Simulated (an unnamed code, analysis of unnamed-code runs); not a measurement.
# Charge state 0 of Ag_Ba in BaO (Fm-3m), part 2 of 2

Wanted: the geometry of Ag_Ba at charge 0 in BaO (Fm-3m), and the states that it brings. We take a cell of 64 host atoms with 1 Ba taken out and 1 Ag put in.

unnamed code; plane-wave PAW DFT, LDA; relaxation and single points of a defect supercell.

So far: Set-up; Relaxation, LDA.

## Step 3: Single point on the relaxed structure

Level of this step: plane-wave PAW DFT, LDA; single point of a neutral defect supercell on the structure relaxed with LDA (unnamed code).

The relaxed structure is kept and the sampling changed to a 2×2×2 shifted mesh. This run also reports how far each state near the gap is spread, and the spin density at the nuclei.

The sampling is now a 2×2×2 shifted mesh.

Input file q0_M1.point/input.yaml:

```yaml
crystal:
  checkpoint: "../q0_M1.relax_smeared.run"
  host: checkpoint
basis:
  ecutwfc: 420
  xc_grid: 2
hamiltonian:
  xc: lda
kpoints:
  mp_grid: { grid: [2, 2, 2], shift: [0.5, 0.5, 0.5] }
magnetization:
  spin_polarized: true
  initial_magnetization: 1
  spin_locking: { lock_magnetization: hard }
scf:
  occupations: { method: fermi_dirac, width: 0.01 }
  max_iter: 80
output:
  forces: true
  eigenvalues: true
  charged_corrections:
    epsilon: 4.31
    static_epsilon: 77.09
    defect_position: [0.5, 0.5, 0.5]
  eigenstates: { localisation: true }
  populations: true
  efg: {}
  band_densities: [{ bands: [v1, v1] }, { bands: [c1, c1] }]
  write_density: true
  write_potential: true
  volumetric_format: npy
checkpoint:
  write: "../q0_M1.point.run"
  compress: false
  write_wavefunctions: false
  write_every: 100000
```

Started as:

```bash
$ dft run input.yaml --threads 4 --pin off --max-ram 14131MiB --backend cpu --events-out ev --progress --plain --runs-dir out
```

Numbers of over 12 decimals in the logs are rounded to 6 here.

The log of the run:

```text
[...]
crystal.checkpoint: the structure is that of <dir>, a `relax` run, at its step 15: its result, under lda at a charge of 0 e; 64 atoms read, 0 with a starting moment; no density is read with it (checkpoint.read); crystal.structure_sha256 for this input is
Ag, Ba: output.efg is read without spin–orbit coupling, which moves field gradients at and beside such atoms by some per cent and up to a factor of two; PAW files take it under magnetization.noncollinear and magnetization.spin_orbit
[...]
Crystal: 64 atoms, lattice volume = 1283.683 Å³
Basis set: ecut = 420 eV, 25173 PW (Γ), exchange–correlation on 150×150×150 points (8 copies of the dense FFT grid, shifted against one another)
Bands: 325, of which v1, the nominal top of the filled ones, is band 261 counted from 1 (260 counted from 0)
Symmetry: 1 space group operations
[...]
k-points: 4 of 8 (time reversal used)
[...]
Starting moments: Σ|m| = 1 μB on 64 of 64 sites
[...]
SCF iter   1: F=—  HF=-204523.786297 eV  |F-HF|=—  |Δ(HF+E_count)|=         —  Δρ=8.39e-2 (↑8.39e-2 ↓8.37e-2)  dr2=8.74e2  dr2_m=4.52e-3  M=1.000 μB ∫|m|=1.000 μB  β_m=0.30  ethr=3.10e-3  ⟨swp⟩=7.0  Hψ=10908  notcnv=0  defer=364
[...]
spin=Collinear: Kerker preconditioning applied to the charge; magnetization (m = ρ↑ − ρ↓) channel mixes plain (no charge-response kernel on spin).
SCF iter   2: F=—  HF=-204485.763898 eV  |F-HF|=—  |Δ(HF+E_count)|=    3.80e1  Δρ=2.99e-2 (↑2.84e-2 ↓2.99e-2)  dr2=4.32e1  dr2_m=1.51e-1  M=1.000 μB ∫|m|=1.039 μB  β_m=0.28  ethr=3.10e-3  ⟨swp⟩=3.0  Hψ=7264  notcnv=0  defer=464
[...]
SCF iter  20: F=-204474.996928 eV  HF=-204474.996928 eV  |F-HF|=5.91e-9  |Δ(HF+E_count)|=   2.76e-9  Δρ=4.52e-7 (↑2.99e-7 ↓4.52e-7)  dr2=9.32e-9  dr2_m=2.51e-10  M=1.000 μB ∫|m|=1.091 μB  ethr=1.24e-11  ⟨swp⟩=7.0  Hψ=13078  notcnv=0
SCF 1 converged in 20 iterations: F = -204474.996928 eV  dr2 = 9.32e-9
[...]
SCF converged after 20 iterations
Stability checked in part: among states of this total moment the steps that led to this state did not find it unstable. No probe was made; neither looks for a lower state of another moment (fixed_total_moment; see scf.lower_state_search)
Magnetization: 1.0000 μB (261.0000 up, 260.0000 down)
Absolute magnetization: 1.0906 μB (∫|ρ↑−ρ↓|, with the PAW one-centre terms)
[...]
Per-site moments (μB) at R_I (Å): [(0.00474176, 1.042347), (0.00207028, 1.043728), (0.00413053, 1.050890), [... 61 left out ...]
Free energy (F): -204474.996928 eV
[...]
Internal energy: -204474.983016 eV  (E = F + TS)
E sigma→0 (E₀):  -204474.989972 eV
Entropy (-TS):   -0.013913 eV (-0.217 meV/atom)
Fermi energy:    8.626286 (↑ 9.991803, ↓ 8.626286) eV
[...]
--- Forces (eV/Å), atoms counted from 1 ---
  atom   1  Ba     0.16752763    -0.15706562     0.15885104
  atom   2  Ba     0.20314068    -0.20431127     0.10015240
  [... 28 atoms left out ...]
  atom  31  O      0.02431259     0.11713831    -0.11694840
  [... 12 atoms left out ...]
  atom  44  Ba     0.21398093    -0.19922065     0.11185056
  [... 1 atom left out ...]
  atom  46  O     -0.07870682     0.14580225    -0.08595638
  [... 6 atoms left out ...]
  atom  53  O     -0.05230011     0.09271557     0.13055856
  [... 3 atoms left out ...]
  atom  57  Ag    -0.05478753     0.00880036    -0.00923162
  [... 1 atom left out ...]
  atom  59  Ba     0.21413833    -0.11326349     0.19680174
  atom  60  Ba     0.24961749    -0.00829629     0.09821027
  atom  61  O     -0.07788906     0.08742518    -0.14388583
  atom  62  O     -0.05370884    -0.13045111    -0.09150900
  atom  63  O     -0.20619858     0.06354355    -0.06301545
  [... 1 atom left out ...]
  max |Σ_I F_I| component: 3.46e-5 eV/Å
--- PAW observables at the nuclei: V_zz in 10²¹ V/m², potentials from the cell's mean, atoms counted from 1 ---
  [... 60 lines on atoms farther from the defect left out ...]
  atom  31  O  V_zz =    +6.479404   η = 0.0334   by run symmetry: allowed
            electrostatic potential = -627.212493 V   contact ρ = 2126.466148 e/Å³   contact ρ_s (e/Å³): all electrons +0.009239, valence +0.064636
  [... 24 lines on atoms farther from the defect left out ...]
  atom  44  Ba V_zz =    +4.865855   η = 0.4999   by run symmetry: allowed
[...]
atom  46  O  V_zz =    +5.958218   η = 0.0631   by run symmetry: allowed
[...]
atom  53  O  V_zz =    +1.594111   η = 0.0744   by run symmetry: allowed
[...]
atom  57  Ag V_zz =   +16.073813   η = 0.1523   by run symmetry: allowed
[...]
atom  59  Ba V_zz =    +4.871554   η = 0.5022   by run symmetry: allowed
[...]
atom  60  Ba V_zz =    -8.160951   η = 0.5571   by run symmetry: allowed
[...]
atom  61  O  V_zz =    +5.954742   η = 0.0625   by run symmetry: allowed
[...]
atom  62  O  V_zz =    +1.600699   η = 0.0746   by run symmetry: allowed
[...]
atom  63  O  V_zz =    +0.847929   η = 0.9111   by run symmetry: allowed
[...]
--- Band table (eV; the first three rows and the last of 8) ---
[...]
[... further k-points left out ...]
--- Löwdin populations: 64 sites ---
  site symbol       q [e]    m [muB]
     0     Ba      8.2857     0.0032
     1     Ba      8.2865     0.0013
  [... 28 atoms left out ...]
    30      O      7.2266     0.0375
  [... 12 atoms left out ...]
    43     Ba      8.2877     0.0004
  [... 1 atom left out ...]
    45      O      7.2358     0.0374
  [... 6 atoms left out ...]
    52      O      7.3045     0.0347
  [... 3 atoms left out ...]
    56     Ag     18.4874     0.0283
  [... 1 atom left out ...]
    58     Ba      8.2877     0.0004
    59     Ba      8.2832     0.0009
    60      O      7.2359     0.0373
    61      O      7.3043     0.0349
    62      O      7.3099     0.0161
  [... 1 atom left out ...]
  spilling = 0.023257 (of n_electrons = 521.000000)
--- Band densities, each state counted as filled ---
  window                                       electrons  max residual (eV)  cut levels
  bands: [v1, v1]                    1.000000 + 1.000000             1.7e-8           1
  bands: [c1, c1]                    1.000000 + 1.000000             1.9e-4           0
```

Wall time 8.7 min (4 threads of Arm Neoverse V2, shared host); peak memory 7.5 GiB.

The column dr2 measures how far the density is from self-consistency, as an energy; F and HF (Harris–Foulkes) agree once it is small.

Under LDA at a 2×2×2 shifted mesh the largest force component on this structure is 0.25 eV/Å, so it isn't at rest in these settings.

From eigenstates.tsv, first k-point; energies on the run's zero. The participation number counts the atoms that a state is spread over, of 64; bands count from 0.

```tsv
spin	band	energy (eV)	occupation	participation	largest share on	share
down	255	8.489	1.00	34.6	O37	0.05
down	256	8.527	1.00	29.0	Ag57	0.08
down	257	8.567	1.00	21.0	Ag57	0.11
down	258	8.595	0.96	34.7	O6	0.05
down	259	8.617	0.72	38.7	O37	0.05
down	260	8.629	0.43	35.5	O7	0.06
down	261	11.396	0.00	34.4	Ag57	0.12
down	262	11.447	0.00	59.7	Ba42	0.03
down	263	11.521	0.00	21.1	Ag57	0.18
down	264	11.595	0.00	55.5	Ag57	0.05
down	265	11.845	0.00	55.8	Ba51	0.03
up	255	8.454	1.00	34.5	O37	0.06
up	256	8.489	1.00	28.5	Ag57	0.08
up	257	8.523	1.00	15.5	Ag57	0.14
up	258	8.556	1.00	33.6	O6	0.06
up	259	8.580	1.00	37.4	O5	0.05
up	260	8.587	1.00	38.3	O7	0.05
up	261	11.388	0.00	29.3	Ag57	0.14
up	262	11.444	0.00	59.7	Ba42	0.03
up	263	11.511	0.00	21.7	Ag57	0.17
up	264	11.589	0.00	58.1	Ag57	0.04
up	265	11.842	0.00	55.8	Ba51	0.03
```

Valence electrons by atom (Löwdin), nearest atoms first, with the excess over far atoms of the same element, which can also hold differences between inequivalent host sites (the log counts sites from 0):

```tsv
atom	distance from the centre (Å)	electrons	excess
Ag57	0.83	18.487	-
O31	2.65	7.227	-0.075
O61	2.65	7.236	-0.065
O46	2.66	7.236	-0.065
O63	3.06	7.310	0.009
O62	3.09	7.304	0.003
O53	3.10	7.304	0.003
Ba59	3.61	8.288	0.001
```

The largest moments in the atoms' spheres: O7 0.05, O39 0.04, O5 0.04, O22 0.04, O37 0.04, O54 0.04 μB.

Contact couplings A = (2/3) μ0 ge μB gN μN ρs / (2S h), for each element's most abundant magnetic isotope:

```tsv
atom	isotope	distance from the centre (Å)	contact spin density (e/Å³)	A (MHz)
Ag57	107Ag	0.83	-0.336	9.1
Ba1	137Ba	9.29	-0.0622	-4.6
Ba33	137Ba	7.60	-0.0575	-4.3
Ba42	137Ba	3.82	-0.0544	-4.0
Ba9	137Ba	7.60	-0.0513	-3.8
Ba17	137Ba	7.59	-0.0510	-3.8
Ba50	137Ba	3.81	-0.0489	-3.6
Ba28	137Ba	3.83	-0.0393	-2.9
Ba19	137Ba	3.83	-0.0392	-2.9
Ba58	137Ba	3.72	-0.0374	-2.8
```

Spin density in the ac plane at fractional y = 0.500, through the centre, with atoms of Ba and O within 0.45 Å of it.

Ten even steps from '_' (-0.02 × 1e-2 e/Å³) to '@' (4.34 × 1e-2 e/Å³), each cell a mean:
```
____________..--==::________________________..::....__________
______________________________________________________________
______________________________________________________________
______________________________________________________________
....________________________..----..________________________..
++--________________________--@@%%::________________________::
--::________________________--%%++..________________________::
______________________________::..____________________________
______________________________________________________________
____________________________..________________________________
______________::==..____..====________________________________
____________::##@@==______....______________..------..________
____________..++++..__________________________::::::__________
______________________________________________________________
______________________________________________________________
______________________________________________________________
....__________________________________________________________
++++..______________________..====..________________________::
++==..______________________--%%##::________________________::
..__________________________--##++..__________________________
______________________________....____________________________
______________________________________________________________
______________..::..________________________..::::..__________
____________::**%%++..______________________==****--__________
```
Columns run along a (10.9 Å), rows up along c (10.9 Å). Atoms in or near the plane, at fractional coordinates: Ba at (0.99, 0.00), Ba at (0.25, 0.25), O at (0.02, 0.25), O at (0.26, 0.00), Ba at (0.01, 0.49), Ba at (0.24, 0.74), O at (0.01, 0.75), O at (0.26, 0.50), Ba at (0.50, 0.99), Ba at (0.73, 0.25), O at (0.50, 0.21), O at (0.76, 0.01), Ba at (0.74, 0.73), O at (0.50, 0.74) and more.

Electrostatic potential energy in the ac plane at fractional y = 0.500, through the centre, with atoms of Ba and O within 0.45 Å of it. With pseudopotentials it is smooth inside the atoms' cores, unlike the true potential.

Ten even steps from '_' (-34 eV) to '@' (14 eV), each cell a mean:
```
__..==##@@@@%%--..==%%@@**::______..++%%@@@@**----##@@%%==..__
::==**%%@@@@@@@@%%@@@@@@##==::..::==##%%@@@@@@@@@@@@@@%%**==::
##%%%%@@@@@@@@@@@@@@@@@@%%%%******##%%@@@@@@@@@@@@@@@@@@%%%%##
@@@@@@@@@@%%##****##%%@@@@@@@@@@@@@@@@@@%%%%####%%%%@@@@@@@@@@
==**@@@@%%++::....--**%%@@@@%%****@@@@@@##++--::==**%%@@@@@@**
__..##@@##--______..==%%@@@@--____++@@%%++..____..--##@@@@##..
..--%%@@##--______..++%%@@@@--__..**@@%%==..______--##@@@@%%--
@@@@@@@@%%**--::::==##%%@@@@%%####@@@@%%**--....::++%%@@@@@@@@
@@@@@@@@@@%%######%%%%@@@@%%%%%%@@@@@@@@%%##++++**%%@@@@@@@@@@
####%%@@@@@@@@@@@@@@@@%%##====++##@@@@@@@@@@@@@@@@@@@@@@@@%%##
::--++##@@@@%%++==##@@%%++::..--++%%@@@@@@@@@@**==**@@@@##++--
____::**%%@@++____::%%%%**--::--**@@@@@@@@@@##..__..##%%**::__
____::**%%@@##::..==@@@@%%****##%%@@@@@@@@@@%%--..::%%%%**::__
..::==##@@@@@@@@%%@@@@@@@@@@@@@@@@@@@@@@@@@@@@@@%%@@@@@@##==::
****%%%%@@@@@@@@@@@@@@@@@@@@@@@@@@@@@@@@@@@@@@@@@@@@@@@@%%%%**
@@@@@@@@@@%%##******%%@@@@@@@@@@@@@@@@@@%%**++++**%%@@@@@@@@@@
++**@@@@%%**--....::++%%@@@@@@@@@@@@@@%%++::....::++%%@@@@@@%%
__..++@@%%==..______--##@@@@##--==%%@@##--________--##@@@@@@--
__..**@@%%++..____..--##@@@@--____==@@%%==..____..==##@@@@@@==
##%%@@@@@@##==::::--**%%@@@@++::::##@@%%##==::--==##%%@@@@@@@@
@@@@@@@@@@@@%%####%%%%@@@@@@@@%%%%@@@@@@@@%%####%%@@@@@@@@@@@@
**##%%@@@@@@@@@@@@@@@@@@@@%%######%%@@@@@@@@@@@@@@@@@@@@%%##**
..--**%%@@@@@@**==##@@@@%%++--::--++##@@@@@@**----##@@%%**--..
__..--##@@@@**..__::%%@@##--______::++%%@@@@::____==@@%%==..__
```
Columns run along a (10.9 Å; values clipped at the 3rd and 97th percentile), rows up along c (10.9 Å). Atoms in or near the plane, at fractional coordinates: Ba at (0.99, 0.00), Ba at (0.25, 0.25), O at (0.02, 0.25), O at (0.26, 0.00), Ba at (0.01, 0.49), Ba at (0.24, 0.74), O at (0.01, 0.75), O at (0.26, 0.50), Ba at (0.50, 0.99), Ba at (0.73, 0.25), O at (0.50, 0.21), O at (0.76, 0.01), Ba at (0.74, 0.73), O at (0.50, 0.74) and more.

Valence density in the ac plane at fractional y = 0.500, through the centre, with atoms of Ba and O within 0.45 Å of it. It is the smooth field of the valence electrons, not physical close to the nuclei.

Ten steps, logarithmic in the rise over the least value, from '0' (0.0 e/Å³) to '9' (8.1 e/Å³), each cell a mean:
```
5653135787434554564223677533565
5542113454223556653112344312455
3321011222111344432001111100133
3321123443211123321112332100123
7642345665421356642235555421246
9853355456532479863346556532358
8753355456532478863356445532257
4421245655321345542245665521124
2210123433212343321123444310012
3321012333224776421001233321123
6543125776446998621002467642345
5554236997536898520012589853455
4564235887423554310002578853465
6553123454211121100001345432356
4431011222100000000001222211134
3321123444210001100124444210112
6642245665421123321245665421135
9863356545532367753356446531247
8863356556532479974356556531247
5532235555422468863235555310124
2211012333211234432112333210112
4321012333211234321112344311234
6542124676422455553123687532456
4653236898534555564224799743565
```
Columns run along a (10.9 Å), rows up along c (10.9 Å). Atoms in or near the plane, at fractional coordinates: Ba at (0.99, 0.00), Ba at (0.25, 0.25), O at (0.02, 0.25), O at (0.26, 0.00), Ba at (0.01, 0.49), Ba at (0.24, 0.74), O at (0.01, 0.75), O at (0.26, 0.50), Ba at (0.50, 0.99), Ba at (0.73, 0.25), O at (0.50, 0.21), O at (0.76, 0.01), Ba at (0.74, 0.73), O at (0.50, 0.74) and more.

## Step 4: What came out

```yaml
charge: 0
total_moment: 1.00 μB, locked in the input
energy_gained_in_the_first_finished_relaxation_of_this_state_as_set_up: 1.91 eV, from the randomly displaced start
largest_displacement_from_the_ideal_sites: 0.83 Å
neighbours_of_ag57: O 2.24, O 2.27, O 2.27, Ba 3.17, Ba 3.22, Ba 3.22 Å
move_of_ag57_off_its_site: 0.83 Å
states_at_the_filling_edge: filled in part
largest_moment_in_an_atom_s_sphere: 0.05 μB on O7
```

At charge 0 the cell relaxes by 1.91 eV from its start (a figure that depends in part on that start) in its first finished relaxation; after the last one (LDA) atoms stand up to 0.83 Å from the ideal sites. The energy fell by 1.911 eV from the randomly displaced start; against the sites as typed, Ag57 ends farthest off, by 0.83 Å, once the mean shift is taken out. Ag57 ends 0.83 Å from where it was put, so the defect's name tells the start alone. Under LDA at a 2×2×2 shifted mesh, some levels at the filling edge are filled in part, under a smearing of 0.01 eV. Under LDA the spin or a carrier reads as spread out; as far as it is, those hyperfine couplings shrink as the cell grows and aren't those of a centre alone. Keep in mind: the static dielectric constant is over ten times the electronic one, which points to a soft mode and may be far too large; LDA makes the gap too small and tends to spread out bound carriers; spin–orbit coupling, which can matter with heavy atoms, is left out; force components of up to 0.25 eV/Å remain in a run at the final settings.

[Logs are printed without paths, hosts, clocks, repeated set-up lines and the standing remarks that a program may print on its own settings, such as how far it seeks lower states.]

[Hosts, paths, dates, database ids (printed as entryN), source tags and the programs' standing remarks are cut or masked in the printed files.]

[A defect's name tells the site on which it was built; relaxed atoms can leave that site.]

[For some hosts the program warned that the k-mesh of the response run may be too coarse for force constants and the static dielectric constant; such warnings are not shown here.]
